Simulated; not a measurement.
## Simulated STM of Au(100)-(3x1)-C, top site: cost of one run

Plane-wave DFT, PBE-D3(BJ), built-in PAW; Tersoff-Hamann images. The cell holds 13 atoms.

File input.yaml:

```yaml
crystal:
  lattice:
    - [8.6549870017, 0.0, 0.0]
    - [0.0, 2.8849956672, 0.0]
    - [0.0, 0.0, 25.2819842738]
  atoms:
    - { symbol: Au, position: [0.16666667, 0.5, 0.3362077876] }
    - { symbol: Au, position: [0.5, 0.5, 0.3362077876] }
    - { symbol: Au, position: [0.83333333, 0.5, 0.3362077876] }
[... 4 atom lines left out ...]
    - { symbol: Au, position: [0.5, 0.5, 0.498633638] }
    - { symbol: Au, position: [0.836123707, 0.5, 0.499688714] }
    - { symbol: Au, position: [0.0, 0.0, 0.5864856065] }
    - { symbol: Au, position: [0.33640219, 0.0, 0.5812869588] }
    - { symbol: Au, position: [0.66359781, 0.0, 0.5812869588] }
    - { symbol: C, position: [0.0, 0.0, 0.66075911] }
kpoints:
  mp_grid: { grid: [8, 20, 1] }
hamiltonian:
  xc: pbe
  dispersion: d3bj
scf:
  occupations: { method: fermi_dirac, width: 0.05 }
  convergence: { dr2_threshold: 1.0e-09 }
  n_extra_bands: 26
efield:
  axis: 3
  dipole_correction: true
  ramp_position: 0.97
  ramp_width: 0.06
output:
  band_densities: [{ e_range: [-0.4, 0] }, { e_range: [0, 0.4] }]
  write_potential: true
  write_density: true
  volumetric_format: npy
basis:
  ecutwfc: "29.4 Ry"
```

The run is started by

```console
$ dft run input.yaml --threads 4 --pin off --max-ram 12288MiB --backend cpu --events-out ev --progress --plain --runs-dir out
```

For reference, a run of the same kind (13 atoms, 6 k-points, 142 bands and 12,321 plane waves; 14 SCF cycles) took 21 s and 2 GiB on the same hardware.

Q: Estimate wall time and peak memory on 4 threads of Arm Neoverse V2, shared host.

A cutoff of 400 eV is a sphere of radius 10.2 Å⁻¹, so a cell of 631 Å³ holds about V·G³/6π² = 11,467 plane waves. At two electrons a band, the 232 electrons need 116 bands, and 26 more are carried. Symmetry cuts the 8×20×1 mesh from 160 to 55 points. The run has 55 k-points, 142 bands and 11,475 plane waves. Taking the work of a cycle as k-points × spins × bands × plane waves, that is 8.5 times the reference, or 3 min at the reference's 14 cycles. The run needed 11 SCF cycles, which makes it about 2.3 min. One copy of the wavefunctions takes 1.3 GiB at 16 bytes a coefficient, against 0.16 GiB in the reference; grids, projectors and work arrays come on top. Measured: about 3.1 min, with a peak of 4.9 GiB. The run took longer than this simple count says.

[Logs are printed without paths, hosts, clocks, repeated set-up lines and the standing remarks that a program may print on its own settings, such as how far it seeks lower states.]

[Hosts, paths, dates, database ids (printed as entryN), source tags and the programs' standing remarks are cut or masked in the printed files.]
